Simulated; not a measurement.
# KBiO3 (model cell, started as cubic perovskite with Bi in the octahedra): the cell at rest

Task: relax KBiO3 (model cell, started as cubic perovskite with Bi in the octahedra) tightly.

Program: an electronic-structure code. Level of theory: DFT PBEsol, scalar-relativistic, plane waves, PAW; PAW set soft_1. Results are calculated unless marked as measured.

The structure was built from a prototype and need not be the compound's stable phase.

## Step 1: The structure

The structure is cubic, space group Pm-3m (No. 221). Conventional cell: a = 4.234 Å, b = 4.234 Å, c = 4.234 Å, α = 90.00°, β = 90.00°, γ = 90.00°. Nearest to K lie 12 O at 2.99 Å. Nearest to Bi lie 6 O at 2.12 Å. O has 2 Bi at 2.12 Å and 4 K at 2.99 Å nearest. Farther neighbours and most contacts between anions are not listed.

## Step 2: Probe on a coarse mesh

A quick single point on a coarse mesh tells whether the cell has a gap and how far it is from rest, which sets the k mesh and smearing that follow.

File input.yaml:

```yaml
crystal:
  lattice:
    - [4.2336, 0.0, 0.0]
    - [0.0, 4.2336, 0.0]
    - [0.0, 0.0, 4.2336]
  atoms:
    - { symbol: K, position: [0.0, 0.0, 0.0] }
    - { symbol: Bi, position: [0.5, 0.5, 0.5] }
    - { symbol: O, position: [0.5, 0.5, 0.0] }
    - { symbol: O, position: [0.5, 0.0, 0.5] }
    - { symbol: O, position: [0.0, 0.5, 0.5] }
kpoints:
  mp_grid: { grid: [4, 4, 4] }
hamiltonian:
  xc: pbesol
  pseudopotentials: { kind: paw, paw: { folder: soft_1 }, xc_functional: pbe }
scf:
  occupations: { method: gaussian, width: 0.1 }
output:
  forces: true
  stress: true
  eigenvalues: true
```

Command:

```console
dft run input.yaml --threads 4 --pin off --max-ram 16384MiB --backend cpu --events-out ev --progress --plain --runs-dir out
```

Numbers of over 12 decimals in the logs are rounded to 6 here.

Log:

```text
Engine: dft, aarch64-unknown-linux-gnu
Pseudopotentials: kind: paw
Pseudopotential: K, paw, valence charge 9, recommended cutoff 420 eV (normal), soft_1/K.paw
Pseudopotential: Bi, paw, valence charge 15, recommended cutoff 420 eV (normal), soft_1/Bi.paw
Pseudopotential: O, paw, valence charge 6, recommended cutoff 420 eV (normal), soft_1/O.paw
Functional definition: PBEsol
  exchange = pbesol_x
[...]
k-point 0: bands = [... 17 lower, 5.9043, 5.9043, 5.9330, 5.9330, 5.9330, 13.2538, 14.7032, 14.7032, ... 1 higher]
  k-point 1: bands = [... 17 lower, 5.8578, 5.8578, 5.8620, 5.8620, 6.6229, 14.0347, 15.2372, 15.2800, ... 1 higher]
  k-point 2: bands = [... 17 lower, 5.8005, 5.8005, 5.8027, 5.8027, 8.6257, 14.0801, 15.9125, 16.1728, ... 1 higher]
  k-point 9: bands = [... 17 lower, 5.7567, 6.8073, 6.8073, 6.8073, 11.9516, 11.9516, 11.9516, 12.0892, ... 1 higher]
[key lines of the parts left out:]
SCF converged after 8 iterations
Free energy (F): -15441.006624 eV
Fermi energy:    6.780342 eV
P = ⅓ Tr σ = -1.4358 GPa (-14.358 kbar)
```

Elapsed: 0.59 s, on 4 threads of Arm Neoverse V2, shared host; peak memory 0.33 GiB; 1.6 s of CPU time.

Numbers from this step:

* pressure: -1.436 GPa
* volume per atom: 15.18 Å³
* gap on the k-mesh: 0 eV

The coarse mesh shows no gap and a pressure of -1.4 GPa.

## Step 3: Relaxation

The cell and atoms are relaxed, since residual forces and stress would shift the frequencies.

input.yaml: that of step 2 with these lines changed.

```diff
@@ -12,3 +12,3 @@
 kpoints:
-  mp_grid: { grid: [4, 4, 4] }
+  mp_grid: { grid: [8, 8, 8] }
 hamiltonian:
@@ -22 +22,10 @@
   eigenvalues: true
+  write_density: true
+  write_potential: true
+  elf: true
+  volumetric_format: npy
+relax:
+  adjacent_minimum: "off"
+  f_tol: 0.005
+  max_steps: 80
+  cell: { stress_tol: 0.05 }
```

Log:

```text
[...]
Crystal: 5 atoms, lattice volume = 75.880 Å³
Basis set: ecut = 420 eV, 1503 PW (Γ), exchange–correlation on 60×60×60 points (8 copies of the dense FFT grid, shifted against one another)
Bands: 26, of which v1, the nominal top of the filled ones, is band 21 counted from 1 (20 counted from 0)
Symmetry: 48 space group operations
[...]
k-points: 35 of 512
[...]
SCF iter   1: F=—  HF=-15442.270979 eV  |F-HF|=—  |Δ(HF+E_count)|=         —  Δρ=6.14e-2  dr2=2.88e0  ethr=3.10e-3  ⟨swp⟩=5.9  Hψ=4305  notcnv=0
[...]
SCF iter   9: F=-15441.028911 eV  HF=-15441.028911 eV  |F-HF|=8.57e-9  |Δ(HF+E_count)|=   7.65e-7  Δρ=5.30e-6  dr2=2.76e-8  ethr=2.38e-10  ⟨swp⟩=14.5  Hψ=6848  notcnv=0
SCF 1 converged in 9 iterations: F = -15441.028911 eV  dr2 = 2.76e-8
[...]
relax step   1: F+E_penalty+E_count = -15441.02891105 eV  Δ(F+E_penalty+E_count) = +0.000e0 eV  max|allowed force component| = 2.243e-29 eV/Å  Δτ_max = 0.0000 Å  P = -1.809 GPa  Ω = 75.880 Å³  (9 SCF iters, dr2 threshold 1.00e-7 eV, accepted)
Crystal: 5 atoms, lattice volume = 74.509 Å³
Basis set: ecut = 420 eV, 1419 PW (Γ), exchange–correlation on 60×60×60 points (8 copies of the dense FFT grid, shifted against one another)
[...]
iter 1 solved again at ethr=1.06e-5 eV; its pass at ethr=3.10e-3 eV (dr2=4.47e-3 eV) is discarded
[...]
SCF iter   4: F=-15441.040546 eV  HF=-15441.040546 eV  |F-HF|=1.17e-7  |Δ(HF+E_count)|=   2.95e-6  Δρ=1.88e-5  dr2=2.03e-7  ethr=1.19e-9  ⟨swp⟩=9.1  Hψ=7414  notcnv=0
SCF 2 converged in 4 iterations: F = -15441.040546 eV  dr2 = 2.03e-7
[...]
relax step   2: F+E_penalty+E_count = -15441.04054598 eV  Δ(F+E_penalty+E_count) = -1.163e-2 eV  max|allowed force component| = 1.498e-29 eV/Å  Δτ_max = 0.0000 Å  P = -0.249 GPa  Ω = 74.509 Å³  energy of the carried Pulay correction = +2.656e-3 eV  (4 SCF iters, dr2 threshold 5.00e-7 eV, accepted)
Crystal: 5 atoms, lattice volume = 74.294 Å³
[...]
SCF iter   4: F=-15441.041120 eV  HF=-15441.041120 eV  |F-HF|=8.33e-10  |Δ(HF+E_count)|=   5.20e-8  Δρ=2.67e-6  dr2=3.71e-9  ethr=3.70e-10  ⟨swp⟩=10.0  Hψ=6205  notcnv=0
SCF 3 converged in 4 iterations: F = -15441.041120 eV  dr2 = 3.71e-9
relax step   3: F+E_penalty+E_count = -15441.04112034 eV  Δ(F+E_penalty+E_count) = -5.744e-4 eV  max|allowed force component| = 3.934e-29 eV/Å  Δτ_max = 0.0000 Å  P = +0.020 GPa  Ω = 74.294 Å³  energy of the carried Pulay correction = +3.077e-3 eV  (4 SCF iters, dr2 threshold 1.56e-7 eV, accepted)
[...]
relax step   4: F+E_penalty+E_count = -15441.03854645 eV  Δ(F+E_penalty+E_count) = +2.574e-3 eV  max|allowed force component| = 8.919e-29 eV/Å  Δτ_max = 0.0000 Å  P = -0.052 GPa  Ω = 74.294 Å³  stress off target by 5.16e-2 GPa  SCF on the basis re-selected at this cell (its energy is not comparable with the rows above)  (5 SCF iters)
[...]
relax step   5: F+E_penalty+E_count = -15441.03863213 eV  Δ(F+E_penalty+E_count) = -8.569e-5 eV  max|allowed force component| = 1.417e-29 eV/Å  Δτ_max = 0.0000 Å  P = -0.000 GPa  Ω = 74.253 Å³  energy of the carried Pulay correction = +7.907e-5 eV  (4 SCF iters, dr2 threshold 6.66e-9 eV, accepted)
[...]
SCF iter   4: F=-15441.038531 eV  HF=-15441.038531 eV  |F-HF|=1.82e-11  |Δ(HF+E_count)|=  5.09e-11  Δρ=1.49e-7  dr2=1.17e-11  ethr=1.00e-12  ⟨swp⟩=7.4  Hψ=4568  notcnv=0
SCF 6 converged in 4 iterations: F = -15441.038531 eV  dr2 = 1.17e-11
relax step   6: F+E_penalty+E_count = -15441.03853127 eV  Δ(F+E_penalty+E_count) = +1.009e-4 eV  max|allowed force component| = 4.904e-30 eV/Å  Δτ_max = 0.0000 Å  P = -0.001 GPa  Ω = 74.253 Å³  stress off target by 1.41e-3 GPa  SCF on the basis re-selected at this cell (its energy is not comparable with the rows above)  (4 SCF iters)
[...]
SCF converged after 4 iterations
Free energy (F): -15441.038531 eV
[...]
Internal energy: -15441.027359 eV  (E = F + TS)
E sigma→0 (E₀):  -15441.032945 eV
Entropy (-TS):   -0.011172 eV (-2.234 meV/atom)
Fermi energy:    7.031932 eV
[...]
--- Stress (GPa, compression-positive) ---
       -0.001411       0.000000      -0.000000
        0.000000      -0.001411       0.000000
       -0.000000       0.000000      -0.001411
  P = ⅓ Tr σ = -0.0014 GPa (-0.014 kbar)
--- Band table (eV; the first three rows and the last of 35) ---
  k-point 0: bands = [... 17 lower, 6.1584, 6.1584, 6.1840, 6.1840, 6.1840, 13.6276, 14.9935, 14.9935, ... 1 higher]
  k-point 1: bands = [... 17 lower, 6.1458, 6.1458, 6.1613, 6.1613, 6.2611, 13.8646, 15.1467, 15.1632, ... 1 higher]
  k-point 2: bands = [... 17 lower, 6.1052, 6.1052, 6.1175, 6.1175, 6.9669, 14.4304, 15.5688, 15.5879, ... 1 higher]
  k-point 34: bands = [... 17 lower, 6.0488, 7.0902, 7.0902, 7.0902, 12.3376, 12.3376, 12.3376, 12.6100, ... 1 higher]
--- Relaxed structure (4 steps of the walk, 4 accepted, 2 SCFs on fresh bases) ---
  F+E_penalty+E_count = -15441.03853127 eV   max|allowed force component| = 4.904e-30 eV/Å   (the final SCF, on the basis selected at the relaxed cell)
  cell:  # Å, volume = 74.2530 Å³
    - [4.203116, 0, 0]
    - [0, 4.203116, 0]
    - [0, 0, 4.203116]
  atoms:
    - { symbol: K, position: [0, 0, 0] }
    - { symbol: Bi, position: [0.5, 0.5, 0.5] }
    - { symbol: O, position: [0.5, 0.5, 0] }
    - { symbol: O, position: [0.5, 0, 0.5] }
    - { symbol: O, position: [0, 0.5, 0.5] }
```

It took 6.3 s on 4 threads; peak memory 0.41 GiB; 22 s of CPU time.

Step by step:

| step | energy less that of the first step (eV) | largest force component (eV/Å) | pressure (GPa) | volume (Å³) |
| --- | --- | --- | --- | --- |
| 1 | 0.0000 | 0.0000 | -1.81 | 75.88 |
| 2 | -0.0116 | 0.0000 | -0.25 | 74.51 |
| 3 | -0.0122 | 0.0000 | 0.02 | 74.29 |
| 4* | -0.0096 | 0.0000 | -0.05 | 74.29 |
| 5 | -0.0097 | 0.0000 | 0.00 | 74.25 |
| 6* | -0.0096 | 0.0000 | 0.00 | 74.25 |

Relaxation steps marked * repeat the geometry before them on a plane-wave basis chosen anew for their cell, so energy and pressure can jump there.

The run keeps the 48 symmetry operations that it works with, so distortions that break them were not tested.

| conventional cell, symmetrised | before | after | change |
| --- | --- | --- | --- |
| a (Å) | 4.234 | 4.203 | -0.7 % |
| b (Å) | 4.234 | 4.203 | -0.7 % |
| c (Å) | 4.234 | 4.203 | -0.7 % |
| volume (Å³/atom) | 15.18 | 14.85 | -2.1 % |

The relaxed structure:

```xyz
5
Lattice="4.2031 0.0000 0.0000 0.0000 4.2031 0.0000 0.0000 0.0000 4.2031" Properties=species:S:1:pos:R:3 pbc="T T T"
K     0.0000    0.0000    0.0000
Bi    2.1016    2.1016    2.1016
O     2.1016    2.1016    0.0000
O     2.1016    0.0000    2.1016
O     0.0000    2.1016    2.1016
```

Numbers from this step:

```yaml
pressure: -0.001411 GPa
volume_per_atom: 14.85 Å³
```

Valence density in the ac plane at fractional y = 0.500, with atoms of Bi and O within 0.2 Å of it. It is the smooth field of the valence electrons, not physical close to the nuclei.

Ten even steps from '0' (0.0 e/Å³) to '9' (8.2 e/Å³), each cell a mean:
```
00000256410000
00000122100000
00000001000000
00000011000000
11000133210001
63101367520014
95101589731126
74101478631025
32000245310012
00000011100000
00000000000000
00000011100000
00000245310000
00000379610000
```
Columns run along a (4.2 Å), rows up along c (4.2 Å). Atoms in or near the plane, at fractional coordinates: Bi at (0.50, 0.50), O at (0.50, 0.00), O at (0.00, 0.50).

Electrostatic potential energy in the ac plane at fractional y = 0.500, with atoms of Bi and O within 0.2 Å of it. With pseudopotentials it is smooth inside the atoms' cores, unlike the true potential.

Values in eV, 14 rows by 14 columns, each cell a mean:
```
 13  13  13  13  11 -12 -30 -36 -26  -1  12  13  13  13
 13  13  13  13  11   1 -15 -21 -11   7  12  13  13  13
 13  13  12  11   9   6   2  -1   3   7  10  12  13  13
 12  12  11   9   4  -5 -13 -15 -10  -1   6  10  12  12
 -5   2   8   5  -6 -24 -35 -37 -32 -17  -1   7   7  -1
-30 -23  -2   0 -18 -38 -47 -48 -45 -32 -10   3 -11 -26
-42 -32 -11  -3 -24 -43 -48 -48 -48 -37 -15  -1 -21 -36
-34 -27  -6  -1 -21 -41 -48 -48 -47 -35 -13   2 -15 -30
-17  -8   5   3 -11 -31 -41 -43 -38 -24  -5   6   1 -12
 10  11  11   8   1 -11 -21 -24 -18  -6   4   9  11  11
 13  13  12  10   8   3  -1  -3   0   5   9  11  13  13
 13  13  13  12  11   5  -6 -11  -2   8  11  12  13  13
 13  13  13  13  11  -8 -27 -32 -23   2  12  13  13  13
 13  13  13  13  10 -17 -34 -42 -30  -5  12  13  13  13
```
Columns run along a (4.2 Å; values clipped at the 3rd and 97th percentile), rows up along c (4.2 Å). Atoms in or near the plane, at fractional coordinates: Bi at (0.50, 0.50), O at (0.50, 0.00), O at (0.00, 0.50).

ELF in the ac plane at fractional y = 0.500, with atoms of Bi and O within 0.2 Å of it. It is the smooth field of the valence electrons, not physical close to the nuclei.

Ten even steps from '_' (0.01) to '@' (0.84), each cell a mean:
```
____..==%%@@##**%%@@##--____
______::**%%%%%%%%##==..____
==::____::==++++++--..__..--
%%**--....::------::....==##
@@@@**::------::----::--##@@
%%%%##----::......----++%%%%
==####==--::__....::--++%%**
##%%##==--::..__..----++%%##
@@@@##------::::::--::==%%@@
@@%%==..::----------..::**%%
++==......--====--::..__::==
..____..==########**--____..
______==%%@@%%##%%@@**::____
____..++@@@@##==%%@@%%==____
```
Columns run along a (4.2 Å), rows up along c (4.2 Å). Atoms in or near the plane, at fractional coordinates: Bi at (0.50, 0.50), O at (0.50, 0.00), O at (0.00, 0.50).

In this step the volume went from 15.18 to 14.85 Å³/atom.

## Step 4: Tight relaxation

Phonons need a cell at rest on their own settings, so the relaxation is repeated with tight tolerances on forces and stress, using the mesh and the filling of the phonon run that follows.

input.yaml, the sections that differ from step 3:

```yaml
crystal:
  lattice:
    - [4.2031162942, 0.0, 0.0]
    - [0.0, 4.2031162942, 0.0]
    - [0.0, 0.0, 4.2031162942]
  atoms:
    - { symbol: K, position: [0.0, 0.0, 0.0] }
    - { symbol: Bi, position: [0.5, 0.5, 0.5] }
    - { symbol: O, position: [0.5, 0.5, 0.0] }
    - { symbol: O, position: [0.5, 0.0, 0.5] }
    - { symbol: O, position: [0.0, 0.5, 0.5] }
scf:
  occupations: { method: methfessel_paxton, width: 0.2 }
output:
  forces: true
  stress: true
  eigenvalues: true
relax:
  adjacent_minimum: "off"
  f_tol: 0.001
  max_steps: 60
  cell: { stress_tol: 0.01 }
# kpoints, hamiltonian: as in step 3
```

Log:

```text
[...]
Crystal: 5 atoms, lattice volume = 74.253 Å³
Basis set: ecut = 420 eV, 1419 PW (Γ), exchange–correlation on 60×60×60 points (8 copies of the dense FFT grid, shifted against one another)
Bands: 26, of which v1, the nominal top of the filled ones, is band 21 counted from 1 (20 counted from 0)
Symmetry: 48 space group operations
[...]
k-points: 35 of 512
[...]
--- Relaxed structure (1 steps of the walk, 1 accepted, 1 SCFs on fresh bases) ---
[...]
cell:  # Å, volume = 74.2530 Å³
    - [4.2031162942, 0.0, 0.0]
    - [0.0, 4.2031162942, 0.0]
    - [0.0, 0.0, 4.2031162942]
  atoms:
    - { symbol: K, position: [0.0, 0.0, 0.0] }
    - { symbol: Bi, position: [0.5, 0.5, 0.5] }
    - { symbol: O, position: [0.5, 0.5, 0.0] }
    - { symbol: O, position: [0.5, 0.0, 0.5] }
    - { symbol: O, position: [0.0, 0.5, 0.5] }
[key lines of the parts left out:]
SCF converged after 5 iterations
Free energy (F): -15441.033521 eV
Fermi energy:    7.032246 eV
P = ⅓ Tr σ = 0.0070 GPa (0.070 kbar)
```

The job ended after 2.4 s (4 threads; peak memory 0.41 GiB).

Little changed from the start: no atom moved by 0.005 Å and no cell edge by 0.1 %.

Numbers from this step:

* pressure: 0.006972 GPa

The forces vanish by symmetry and the pressure is 0.007 GPa, within the tolerances set. The cell now holds 14.85 Å³/atom.

## Step 5: Summary of results

| Item | Value |
| --- | --- |
| space group after relaxation (within 0.01 Å) | Pm-3m |
| lattice constant a | 4.203 Å |
| lattice constant b | 4.203 Å |
| lattice constant c | 4.203 Å |
| volume per atom | 14.9 Å³ |

In words: The forces vanish by symmetry and the pressure is 0.007 GPa, within the tolerances set. The cell now holds 14.85 Å³/atom. The relaxation keeps the symmetry of its start, so it says nothing on stability against lower symmetry. Spin-orbit coupling is left out, which can matter for the heavy elements here. The PAW files were made for PBE and serve the other functionals too. The starting cell was built on a prototype and not taken from a measurement, so the phase need not exist.

[Logs are printed without paths, hosts, clocks, repeated set-up lines and the standing remarks that a program may print on its own settings, such as how far it seeks lower states.]

[Hosts, paths, dates, database ids (printed as entryN), source tags and the programs' standing remarks are cut or masked in the printed files.]
